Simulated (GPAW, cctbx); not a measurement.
# By hand: from a DFT structure factor to an extinction distance in YS

YS, Fm-3m (no. 225), a = 5.5248 Å, b = 5.5248 Å, c = 5.5248 Å, α = 90.00°, β = 90.00°, γ = 90.00°.

| atom | mult. | x | y | z |
| --- | --- | --- | --- | --- |
| Y1 | 4 | 0 | 0 | 0 |
| S1 | 4 | 1/2 | 0 | 0 |

The structure was built from the rock-salt structure type, with a starting volume within about 10 % of a database entry's, and then relaxed; it need not be the stable form.

A DFT run (GPAW, PBE, 450 eV, 6×6×6 k-points, Fermi–Dirac width 0.05 eV) gives the static X-ray structure factor of 111 as 80.186 e for the conventional cell; superposed free atoms give 80.827 e. **Problem.** Find the Fourier component V of the crystal potential and the two-beam extinction distance at 80 kV in both cases, then the holographic phase shift per nanometre.

## Step 1: Geometry

The cell volume is Ω = 168.64 Å³ and d(111) = 3.1897 Å, so g = 1/d = 0.3135 Å⁻¹.

## Step 2: The nuclei

Electrons feel nuclei as well as electrons, so the nuclear charges are summed with the same phases.

Phase sums Σ exp(2πi h·x), turned so that the total is real and positive: Y +4.000, S -4.000. Then F_Z = 39 × (+4.000) + 16 × (-4.000) = 92.00 e. The electron term has the same sign for this reflection.

## Step 3: Mott–Bethe

Poisson's equation, term by term, gives V = (e/4πε₀)(F_Z − F)/(πΩg²), with e/4πε₀ = 14.3996 V Å.

The prefactor is 14.3996 × 3.1897²/(π × 168.64) = 0.27654 V per electron. Free atoms: (92.00 − 80.827) × 0.27654 = 3.090 V. Crystal: (92.00 − 80.186) × 0.27654 = 3.267 V. F changes by -0.79 % and V by +5.7 %: the same 0.64 e is measured against F_Z − F = 11.2 e in place of F = 80.8 e.

## Step 4: Extinction distance

In the two-beam case ξ = 1/(λU) with U = 2γm₀eV/h², that is ξ = 150.41 V Å²/(γλV).

At 80 kV, λ = 0.04176 Å and γ = 1.1566. Free atoms: ξ = 1008 Å. Crystal: ξ = 953 Å. The thickness fringes go as sin²(πt/ξ), so the two patterns slip by a quarter of a period when t|1/ξ₁ − 1/ξ₀| = 1/4, at t ≈ 439 nm. Thermal motion, absorption and many-beam coupling, left out here, change a real pattern.

## Step 5: Phase shift

A slab run (normal [001], unrelaxed) gives a mean inner potential of 15.91 V; free atoms give 19.61 V. The phase shift is φ = C_E V₀ t, with C_E = (2π/λE)(E + m₀c²)/(E + 2m₀c²).

C_E = 10.087 × 10⁻³ rad/(V nm). The shift is 0.1605 rad/nm in the crystal and 0.1978 rad/nm for free atoms. A sample 50 nm thick gives φ = 8.02 rad; read with the free-atom value it would seem 40.6 nm thick.

## Step 6: Answer

V(111) is 3.27 V against 3.09 V, and ξ is 953 against 1008 Å. The phase shift is 0.160 rad/nm, and free atoms would misjudge a thickness by -19 %. Limits: static atoms, two beams.

Measured cost of this study's runs, whether or not they are used above (YS), on shared hosts:

| program | run | level | atoms | k-mesh | cutoff | hardware | wall time |
| --- | --- | --- | --- | --- | --- | --- | --- |
| GPAW | relaxation | PBE | 2 | 4×4×4 | 570 eV | 4 MPI ranks of Arm Neoverse V2 | 8.6 s |
| GPAW | SCF and density | PBE | 2 | 6×6×6 | 450 eV | 4 MPI ranks of Arm Neoverse V2 | 4.4 s |
| cctbx | structure factors | – | – | – | – | 1 thread of Arm Neoverse V2 | 0.27 s |
| GPAW | slab of the crystal | PBE | – | 3×3×1 | 450 eV | 4 MPI ranks of Arm Neoverse V2 | 41 s |

Each time is that of one step. Some steps read the files of earlier runs, which need not all be listed here.
